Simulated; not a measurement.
**Scatterers in a linear Li chain**

Wanted: T(E), conductance and thermopower of the chain with each of a few defects.

Method: DFT PBE, plane waves, PAW; relaxation of a chain's period, in the first sound run; inputs show where later runs differ.

### 1. Starting point

The cell holds 1 atom: 1 Li. Cell: a = 7.500 Å, b = 7.500 Å, c = 2.381 Å, α = 90.0°, β = 90.0°, γ = 90.0°. Vacuum lies along a and b. The structure's axis is c.

### 2. Relaxation of atoms and period

Band widths follow the bond lengths, so the chain is relaxed first. The atoms and the third cell vector are free; the box across stays fixed as vacuum. Moments are seeded so that a magnetic state can form if it lies lower. A Fermi-Dirac smearing is set since the result may be a metal. The pressure printed is a third of the stress's trace over the whole box, vacuum included; only the stress along the axis is relaxed.

The input, input.yaml:

```yaml
crystal:
  lattice:
    - [7.5, 0.0, 0.0]
    - [0.0, 7.5, 0.0]
    - [0.0, 0.0, 2.3808]
  atoms:
    - { symbol: Li, position: [0.5, 0.5, 0.0], spin: 0.5 }
magnetization:
  spin_polarized: true
kpoints:
  mp_grid: { grid: [1, 1, 34] }
scf:
  occupations: { method: fermi_dirac, width: 0.05 }
hamiltonian:
  xc: pbe
relax:
  cell: { fix: [a, b, alpha, beta, gamma] }
  max_steps: 60
```

On the command line:

```
> dft run input.yaml --threads 4 --pin off --max-ram 8192MiB --backend cpu --events-out ev --progress --plain --runs-dir out
```

Numbers of over 12 decimals in the logs are rounded to 6 here.

What it wrote:

```text
Engine: dft, x86_64-unknown-linux-gnu
Pseudopotentials: kind: paw
Pseudopotential: Li, paw, valence charge 3, recommended cutoff 420 eV (normal), Li.paw
Functional definition: PBE
  parameter kappa = 0.804
  parameter beta = 0.066725
  exchange = pbe_x(kappa = kappa, mu = beta*pi^2/3)
  correlation = pbe_c(beta = beta)
Crystal: 1 atoms, lattice volume = 133.920 Å³
Basis set: ecut = 420 eV, 2599 PW (Γ), exchange–correlation on 108×108×32 points (8 copies of the dense FFT grid, shifted against one another)
Bands: 6, of which v1, the nominal top of the filled ones, is band 2 counted from 1 (1 counted from 0)
Symmetry: 16 space group operations
Space group: P4/mmm (ITA 123), of the structure as read, at distance tolerance 5.1e-5 Å
Magnetic group: BNS 123.339 (UNI 999), of the structure as read, at distance tolerance 5.1e-5 Å
k-points: 18 of 34
Non-local potential: Li, projectors of the file, l = 0: 3, l = 1: 2, l = 2: 1
PAW form: soft (Blöchl's): semilocal exchange-correlation on the pseudo side does not see the compensation charge
PAW one-centre angular grid: Li, 110 points (default); XC on 64 Gauss nodes
Initial density: superposition of atomic densities (neutral atoms: chi_scale 0, normalization atom)
Starting moments: Σ|m| = 0.5 μB on 1 of 1 site
Initial wavefunctions: pseudopotential atomic-orbital guess
Functional: x = pbe(κ = 0.804, μ = 0.219515), c = pbe(β = 0.066725)
iter 1 solved again at ethr=1.64e-3 eV; its pass at ethr=3.10e-3 eV (dr2=4.91e-2 eV) is discarded
SCF iter   1: F=—  HF=-203.292667 eV  |F-HF|=—  |Δ(HF+E_count)|=         —  Δρ=1.91e-2 (↑1.89e-2 ↓1.91e-2)  dr2=4.96e-2  dr2_m=4.38e-1  M=0.089 μB ∫|m|=0.090 μB  β_m=0.30  ethr=1.64e-3  ⟨swp⟩=1.0  Hψ=2287  notcnv=0
preconditioner: auto → LDOS  [metal: Δε(μ)=0.102 eV  Ē_g=4.738 eV  σ=0.050 eV  W_gap=0.47  n_scr=8 (ndim 8)  ℏωp=3.2 eV  f_vac=0.288  D(μ)=0.53/eV (n_scr^D=4)]
spin=Collinear: LDOS preconditioning applied to the charge; magnetization (m = ρ↑ − ρ↓) channel mixes plain (no charge-response kernel on spin).
SCF iter   2: F=—  HF=-203.390845 eV  |F-HF|=—  |Δ(HF+E_count)|=   9.82e-2  Δρ=1.36e-2 (↑1.33e-2 ↓1.36e-2)  dr2=3.29e-2  dr2_m=2.19e-1  M=0.072 μB ∫|m|=0.073 μB  β_m=0.30  ethr=1.64e-3  ⟨swp⟩=1.6  Hψ=242  notcnv=0
SCF iter   3: F=—  HF=-203.435291 eV  |F-HF|=—  |Δ(HF+E_count)|=   4.44e-2  Δρ=9.50e-3 (↑9.47e-3 ↓9.50e-3)  dr2=6.12e-4  dr2_m=1.10e-1  M=0.055 μB ∫|m|=0.056 μB  β_m=0.30  ethr=1.10e-3  ⟨swp⟩=2.6  Hψ=400  notcnv=0
SCF iter   4: F=—  HF=-203.462635 eV  |F-HF|=—  |Δ(HF+E_count)|=   2.73e-2  Δρ=6.75e-3 (↑6.71e-3 ↓6.75e-3)  dr2=3.45e-4  dr2_m=5.54e-2  M=0.043 μB ∫|m|=0.044 μB  β_m=0.30  ethr=2.04e-5  ⟨swp⟩=2.0  Hψ=422  notcnv=0
SCF iter   5: F=—  HF=-203.478002 eV  |F-HF|=—  |Δ(HF+E_count)|=   1.54e-2  Δρ=4.78e-3 (↑4.76e-3 ↓4.78e-3)  dr2=5.74e-6  dr2_m=2.79e-2  M=0.032 μB ∫|m|=0.033 μB  β_m=0.30  ethr=1.15e-5  ⟨swp⟩=2.0  Hψ=432  notcnv=0
SCF iter   6: F=—  HF=-203.485010 eV  |F-HF|=—  |Δ(HF+E_count)|=   7.01e-3  Δρ=3.39e-3 (↑3.38e-3 ↓3.39e-3)  dr2=2.45e-6  dr2_m=1.41e-2  M=0.025 μB ∫|m|=0.026 μB  β_m=0.30  ethr=1.91e-7  ⟨swp⟩=2.0  Hψ=274  notcnv=0
SCF iter   7: F=—  HF=-203.488688 eV  |F-HF|=—  |Δ(HF+E_count)|=   3.68e-3  Δρ=2.41e-3 (↑2.41e-3 ↓2.41e-3)  dr2=3.24e-7  dr2_m=7.11e-3  M=0.019 μB ∫|m|=0.020 μB  β_m=0.30  ethr=8.16e-8  ⟨swp⟩=2.0  Hψ=383  notcnv=0
Mixer restart at iter 7: flushing history
spin-set hold released at iteration 7 (site moments contracting): the magnetisation degrees of freedom join the quasi-Newton model from the next iteration; the mixer history was flushed
SCF iter   8: F=—  HF=-203.490617 eV  |F-HF|=—  |Δ(HF+E_count)|=   1.93e-3  Δρ=1.71e-3 (↑1.71e-3 ↓1.71e-3)  dr2=1.23e-7  dr2_m=3.60e-3  M=0.015 μB ∫|m|=0.016 μB  β_m=0.65  ethr=1.08e-8  ⟨swp⟩=2.1  Hψ=276  notcnv=0
SCF iter   9: F=—  HF=-203.492852 eV  |F-HF|=—  |Δ(HF+E_count)|=   2.24e-3  Δρ=6.05e-5 (↑6.05e-5 ↓5.97e-5)  dr2=6.62e-9  dr2_m=4.43e-6  M=0.003 μB ∫|m|=0.004 μB  β_m=0.82  ethr=4.11e-9  ⟨swp⟩=3.0  Hψ=331  notcnv=0
SCF iter  10: F=—  HF=-203.492895 eV  |F-HF|=—  |Δ(HF+E_count)|=   4.27e-5  Δρ=2.87e-5 (↑2.87e-5 ↓2.80e-5)  dr2=4.14e-9  dr2_m=9.87e-7  M=0.002 μB ∫|m|=0.002 μB  β_m=0.91  ethr=2.21e-10  ⟨swp⟩=4.5  Hψ=512  notcnv=0
SCF iter  11: F=—  HF=-203.492904 eV  |F-HF|=—  |Δ(HF+E_count)|=   8.69e-6  Δρ=4.21e-6 (↑4.21e-6 ↓4.15e-6)  dr2=6.97e-11  dr2_m=2.14e-8  M=0.000 μB ∫|m|=0.000 μB  β_m=0.96  ethr=1.38e-10  ⟨swp⟩=4.2  Hψ=486  notcnv=0
SCF iter  12: F=—  HF=-203.492904 eV  |F-HF|=—  |Δ(HF+E_count)|=   1.93e-7  Δρ=1.18e-7 (↑1.18e-7 ↓1.14e-7)  dr2=9.73e-13  dr2_m=1.60e-11  M=-0.000 μB ∫|m|=0.000 μB  β_m=0.98  ethr=2.32e-12  ⟨swp⟩=3.5  Hψ=455  notcnv=0
SCF iter  13: F=-203.492904 eV  HF=-203.492904 eV  |F-HF|=9.07e-12  |Δ(HF+E_count)|=  3.19e-10  Δρ=2.02e-8 (↑2.02e-8 ↓2.01e-8)  dr2=2.59e-13  dr2_m=4.73e-13  M=-0.000 μB ∫|m|=0.000 μB  ethr=1.00e-12  ⟨swp⟩=2.1  Hψ=380  notcnv=0
WARN: the starting moments were not kept: the SCF closed with an absolute magnetisation of 8.6e-7 μB, where they sum to 0.5 μB in size (1 site). That is at most 0.1 of that sum. Measured as dr2_m measures the in/out step, that magnetisation stands 6.0e-14 eV from none, at or under the dr2_threshold of 1.0e-7 eV: it is no larger than a step whose dr2_m would equal this threshold. The system may hold no moment; this SC [...]
SCF 1 converged in 13 iterations: F = -203.492904 eV  dr2 = 2.59e-13
  greatest PAW one-centre occupation: 1.000 electrons in one spin orbital (limit 2), on the Li atom at site 0 (counted from 0), in its partial waves of l = 0
relax step   1: F+E_penalty+E_count = -203.49290404 eV  Δ(F+E_penalty+E_count) = +0.000e0 eV  max|allowed force component| = 0.000e0 eV/Å  Δτ_max = 0.0000 Å  P = +0.635 GPa  Ω = 133.920 Å³  fix = [a, b, alpha, beta, gamma]  reactions: a -0.333, b -0.333 GPa  (13 SCF iters, dr2 threshold 1.00e-7 eV, accepted)
Crystal: 1 atoms, lattice volume = 140.449 Å³
Basis set: ecut = 420 eV, 2745 PW (Γ), exchange–correlation on 108×108×32 points (8 copies of the dense FFT grid, shifted against one another)
Initial density: handed on by an earlier stage of this run
Starting moments: Σ|m| = 0.5 μB on 1 of 1 site; this step starts from the density that it was given
Initial wavefunctions: those handed on with the density
iter 1 solved again at ethr=1.34e-5 eV; its pass at ethr=3.10e-3 eV (dr2=4.02e-4 eV) is discarded
SCF iter   1: F=—  HF=-203.580473 eV  |F-HF|=—  |Δ(HF+E_count)|=         —  Δρ=8.17e-4 (↑7.93e-4 ↓8.17e-4)  dr2=4.02e-4  dr2_m=8.09e-4  M=-0.005 μB ∫|m|=0.006 μB  β_m=0.30  ethr=1.34e-5  ⟨swp⟩=1.1  Hψ=2230  notcnv=0
[...]
relax step   8: F+E_penalty+E_count = -203.72459523 eV  Δ(F+E_penalty+E_count) = -2.506e-5 eV  max|allowed force component| = 0.000e0 eV/Å  Δτ_max = 0.0000 Å  P = -0.207 GPa  Ω = 169.392 Å³  energy of the carried Pulay correction = -2.010e-5 eV  fix = [a, b, alpha, beta, gamma]  reactions: a -0.310, b -0.310 GPa  (7 SCF iters, accepted)
Basis set: ecut = 420 eV, 3323 PW (Γ), exchange–correlation on 108×108×48 points (8 copies of the dense FFT grid, shifted against one another)
Initial wavefunctions: pseudopotential atomic-orbital guess (no wavefunctions were taken with the density)
iter 1 solved again at ethr=1.13e-6 eV; its pass at ethr=3.10e-3 eV (dr2=3.39e-5 eV) is discarded
SCF iter   1: F=—  HF=-203.721513 eV  |F-HF|=—  |Δ(HF+E_count)|=         —  Δρ=1.36e-4 (↑1.36e-4 ↓1.36e-4)  dr2=2.62e-5  dr2_m=1.60e-13  M=-0.000 μB ∫|m|=0.000 μB  β_m=0.30  ethr=1.13e-6  ⟨swp⟩=2.7  Hψ=2404  notcnv=0
preconditioner: auto → none  [insulator: Δε(μ)=0.171 eV  Ē_g=3.901 eV  σ=0.050 eV  W_gap=0.69  n_scr=8 (ndim 8)  ℏωp=2.9 eV  f_vac=0.292  D(μ)=0.64/eV (n_scr^D=0)  ε∞_Penn≈1.5]
SCF iter   2: F=—  HF=-203.723461 eV  |F-HF|=—  |Δ(HF+E_count)|=   1.95e-3  Δρ=9.48e-5 (↑9.48e-5 ↓9.48e-5)  dr2=3.46e-6  dr2_m=1.18e-13  M=-0.000 μB ∫|m|=0.000 μB  β_m=0.38  ethr=8.73e-7  ⟨swp⟩=1.9  Hψ=320  notcnv=0
SCF iter   3: F=—  HF=-203.725370 eV  |F-HF|=—  |Δ(HF+E_count)|=   1.91e-3  Δρ=4.72e-5 (↑4.72e-5 ↓4.72e-5)  dr2=2.67e-6  dr2_m=6.87e-14  M=-0.000 μB ∫|m|=0.000 μB  β_m=0.69  ethr=1.15e-7  ⟨swp⟩=3.0  Hψ=406  notcnv=0
SCF iter   4: F=—  HF=-203.726276 eV  |F-HF|=—  |Δ(HF+E_count)|=   9.06e-4  Δρ=1.53e-5 (↑1.53e-5 ↓1.53e-5)  dr2=7.57e-7  dr2_m=2.19e-14  M=-0.000 μB ∫|m|=0.000 μB  β_m=0.82  ethr=8.91e-8  ⟨swp⟩=2.9  Hψ=388  notcnv=0
SCF iter   5: F=—  HF=-203.726429 eV  |F-HF|=—  |Δ(HF+E_count)|=   1.53e-4  Δρ=2.51e-6 (↑2.51e-6 ↓2.51e-6)  dr2=1.16e-8  dr2_m=5.03e-15  M=-0.000 μB ∫|m|=0.000 μB  β_m=0.91  ethr=2.52e-8  ⟨swp⟩=2.1  Hψ=332  notcnv=0
SCF iter   6: F=—  HF=-203.726435 eV  |F-HF|=—  |Δ(HF+E_count)|=   5.31e-6  Δρ=3.35e-7 (↑3.35e-7 ↓3.35e-7)  dr2=1.35e-9  dr2_m=1.61e-15  M=-0.000 μB ∫|m|=0.000 μB  β_m=0.95  ethr=3.87e-10  ⟨swp⟩=2.7  Hψ=276  notcnv=0
SCF iter   7: F=—  HF=-203.726435 eV  |F-HF|=—  |Δ(HF+E_count)|=   9.18e-8  Δρ=3.96e-8 (↑3.94e-8 ↓3.96e-8)  dr2=3.60e-11  dr2_m=1.03e-16  M=-0.000 μB ∫|m|=0.000 μB  β_m=0.95  ethr=4.51e-11  ⟨swp⟩=2.2  Hψ=260  notcnv=0
SCF iter   8: F=—  HF=-203.726506 eV  |F-HF|=—  |Δ(HF+E_count)|=   7.08e-5  Δρ=4.76e-7 (↑4.76e-7 ↓4.76e-7)  dr2=4.14e-9  dr2_m=3.79e-17  M=-0.000 μB ∫|m|=0.000 μB  β_m=0.95  ethr=1.00e-12  ⟨swp⟩=6.7  Hψ=624  notcnv=0
SCF iter   9: F=—  HF=-203.726506 eV  |F-HF|=—  |Δ(HF+E_count)|=  8.75e-11  Δρ=4.75e-7 (↑4.75e-7 ↓4.75e-7)  dr2=4.12e-9  dr2_m=3.59e-17  M=-0.000 μB ∫|m|=0.000 μB  β_m=0.76  ethr=1.20e-12  ⟨swp⟩=1.5  Hψ=234  notcnv=0
SCF iter  10: F=—  HF=-203.726506 eV  |F-HF|=—  |Δ(HF+E_count)|=   4.06e-9  Δρ=4.81e-7 (↑4.80e-7 ↓4.81e-7)  dr2=4.09e-9  dr2_m=1.35e-17  M=-0.000 μB ∫|m|=0.000 μB  β_m=0.88  ethr=1.20e-12  ⟨swp⟩=1.6  Hψ=236  notcnv=0
SCF iter  11: F=—  HF=-203.726506 eV  |F-HF|=—  |Δ(HF+E_count)|=   1.27e-8  Δρ=5.04e-7 (↑5.04e-7 ↓5.04e-7)  dr2=4.36e-9  dr2_m=2.78e-19  M=0.000 μB ∫|m|=0.000 μB  β_m=0.58  ethr=1.20e-12  ⟨swp⟩=1.7  Hψ=240  notcnv=0
SCF iter  12: F=—  HF=-203.726506 eV  |F-HF|=—  |Δ(HF+E_count)|=   2.20e-8  Δρ=4.60e-7 (↑4.60e-7 ↓4.60e-7)  dr2=3.71e-9  dr2_m=2.40e-17  M=-0.000 μB ∫|m|=0.000 μB  β_m=0.49  ethr=1.20e-12  ⟨swp⟩=1.7  Hψ=240  notcnv=0
SCF iter  13: F=—  HF=-203.726506 eV  |F-HF|=—  |Δ(HF+E_count)|=   2.96e-8  Δρ=3.87e-7 (↑3.86e-7 ↓3.87e-7)  dr2=2.64e-9  dr2_m=1.15e-16  M=-0.000 μB ∫|m|=0.000 μB  β_m=0.34  ethr=1.20e-12  ⟨swp⟩=2.2  Hψ=260  notcnv=0
SCF iter  14: F=—  HF=-203.726506 eV  |F-HF|=—  |Δ(HF+E_count)|=   6.78e-8  Δρ=6.26e-8 (↑6.16e-8 ↓6.26e-8)  dr2=6.79e-11  dr2_m=1.04e-15  M=-0.000 μB ∫|m|=0.000 μB  β_m=0.67  ethr=1.20e-12  ⟨swp⟩=2.6  Hψ=298  notcnv=0
SCF iter  15: F=—  HF=-203.726506 eV  |F-HF|=—  |Δ(HF+E_count)|=  1.44e-11  Δρ=3.91e-8 (↑3.83e-8 ↓3.91e-8)  dr2=2.68e-11  dr2_m=5.33e-16  M=-0.000 μB ∫|m|=0.000 μB  β_m=0.84  ethr=1.20e-12  ⟨swp⟩=1.7  Hψ=240  notcnv=0
SCF iter  16: F=-203.726506 eV  HF=-203.726506 eV  |F-HF|=1.99e-13  |Δ(HF+E_count)|=  4.90e-10  Δρ=7.34e-10 (↑6.63e-10 ↓7.34e-10)  dr2=4.84e-15  dr2_m=1.05e-16  M=-0.000 μB ∫|m|=0.000 μB  ethr=1.00e-12  ⟨swp⟩=3.1  Hψ=673  notcnv=0
the starting moments were not kept: the SCF closed with an absolute magnetisation of 3.6e-8 μB, where they sum to 0.5 μB in size (1 site). That is at most 0.1 of that sum. Measured as dr2_m measures the in/out step, that magnetisation stands 1.0e-16 eV from none, at or under the dr2_threshold of 1.0e-11 eV: it is no larger than a step whose dr2_m would equal this threshold.
SCF 9 converged in 16 iterations: F = -203.726506 eV  dr2 = 4.84e-15
relax step   9: F+E_penalty+E_count = -203.72650565 eV  Δ(F+E_penalty+E_count) = -1.910e-3 eV  max|allowed force component| = 0.000e0 eV/Å  Δτ_max = 0.0000 Å  P = -0.192 GPa  Ω = 169.392 Å³  fix = [a, b, alpha, beta, gamma]  reactions: a -0.307, b -0.307 GPa  stress off target by 3.83e-2 GPa on what of the cell is left free  SCF on the basis re-selected at this cell (its energy is not comparable with the rows above)  (16 SCF iters)
basis re-selected at this cell: Δ(F+E_penalty+E_count) = -1.910e-3 eV, ΔP = +0.015 GPa vs the last step (what re-selecting the basis moved, of the pressure what is left beyond the Pulay correction that the steps carried, after the strain that the cell walked since its last selection, with what the two solves' SCF thresholds leave and, on support functions, any second-order correction that the steps lacked; it is no measure of the basis error at this ecutwfc). The dense FFT grid was sized anew with the basis: this SCF ran on 54×54×24 points, the steps before it on 54×54×16, so part of this shift can come from that change (see relax.cell in the input reference). [rest of the remark cut]
SCF converged after 16 iterations
Magnetization: -0.0000 μB (1.5000 up, 1.5000 down)
Absolute magnetization: 0.0000 μB (∫|ρ↑−ρ↓|)
Spin contamination: 0.0000 ħ² per cell (⟨S²⟩ above its minimum at these occupations)
Per-site moments (μB) at R_I (Å): [(-1.2559579337875073e-8, 1.242209)]
Free energy (F): -203.726506 eV
Harris-Foulkes:  -203.726506 eV  (|F-HF|=1.99e-13)
Internal energy: -203.720980 eV  (E = F + TS)
E sigma→0 (E₀):  -203.723743 eV
Entropy (-TS):   -0.005525 eV (-5.525 meV/atom)
Fermi energy:    -2.792256 eV
--- Per-component energies (eV) ---
  E_band       = -104.869583
  E_kinetic    = 19.477036
  E_local      = -208.974323  (includes V_loc(G=0)·N_el)
  E_nonlocal   = -33.299719
  E_hartree    = 70.704939
  E_xc         = -8.558178
  E_vxc        = -10.964644  (∫ρ·V_xc dr)
  E_paw        = -20.951907  (= ΣΔE_a)
  E_vpaw       = -12.517820  (= ΣTr[D̂ρ^β])
  E_aug_tail   = 0.000010  (compensation charges beyond the density's cutoff)
  E_ewald      = -22.118839
  E_smearing   = -0.005525  (= −TS)
  E_closure    = -0.000000  (closes the sum)
  Σ components = -203.726506   (vs F -203.726506, Δ=0.00e0)
--- Forces (eV/Å), atoms counted from 1 ---
  atom   1  Li     0.00000000    -0.00000000     0.00000000
  max |Σ_I F_I| component: 7.89e-30 eV/Å
--- Stress (GPa, compression-positive) ---
       -0.306692       0.000000       0.000000
        0.000000      -0.306692       0.000000
        0.000000       0.000000       0.038293
  P = ⅓ Tr σ = -0.1917 GPa (-1.917 kbar)
--- Relaxed structure (8 steps of the walk, 8 accepted, 1 SCFs on fresh bases) ---
  F+E_penalty+E_count = -203.72650565 eV   max|allowed force component| = 0.000e0 eV/Å   (the final SCF, on the basis selected at the relaxed cell)
  cell:  # Å, volume = 169.3921 Å³
    - [7.5, 0.0, 0.0]
    - [0.0, 7.5, 0.0]
    - [0.0, 0.0, 3.011415]
  atoms:
    - { symbol: Li, position: [0.5, 0.5, 0.0] }
```

It took 6.4 s on 4 threads of Intel Xeon Platinum 8488C (Sapphire Rapids), shared host; peak memory 0.45 GiB; 18 s of CPU time.

The steps of the relaxation:

| step | energy less that of the first step (eV) | largest force component (eV/Å) | pressure (GPa) | volume (Å³) |
| --- | --- | --- | --- | --- |
| 1 | 0.0000 | 0.0000 | 0.64 | 133.92 |
| 2 | -0.0896 | 0.0000 | 0.40 | 140.45 |
| 3 | -0.1525 | 0.0000 | 0.21 | 146.94 |
| 4 | -0.1946 | 0.0000 | 0.06 | 153.46 |
| 5 | -0.2201 | 0.0000 | -0.07 | 160.16 |
| 6 | -0.2309 | 0.0000 | -0.17 | 166.86 |
| 7 | -0.2317 | 0.0000 | -0.20 | 168.96 |
| 8 | -0.2317 | 0.0000 | -0.21 | 169.39 |
| 9* | -0.2336 | 0.0000 | -0.19 | 169.39 |

Relaxation steps marked * repeat the geometry before them on a plane-wave basis chosen anew for their cell, so energy and pressure can jump there.

| cell as run | before | after | change |
| --- | --- | --- | --- |
| c (Å) | 2.381 | 3.011 | +26.5 % |

The relaxed structure:

```xyz
1
Lattice="7.5000 0.0000 0.0000 0.0000 7.5000 0.0000 0.0000 0.0000 3.0114" Properties=species:S:1:pos:R:3
Li    3.7500    3.7500    0.0000
```

Numbers from this step:

| Property | Result |
| --- | --- |
| energy at zero smearing | -203.7237 eV |
| cell length along the wire | 3.011 Å |

The cell's length comes to 3.011 Å with no moment. That is +26 % against the start, more than a small adjustment.

The cell grew by 26.5 % in its periodic edges.

(Continued in part 2 of 6.)

[Logs are printed without paths, hosts, clocks, repeated set-up lines and the standing remarks that a program may print on its own settings, such as how far it seeks lower states.]

[Hosts, paths, dates, database ids (printed as entryN), source tags and the programs' standing remarks are cut or masked in the printed files.]
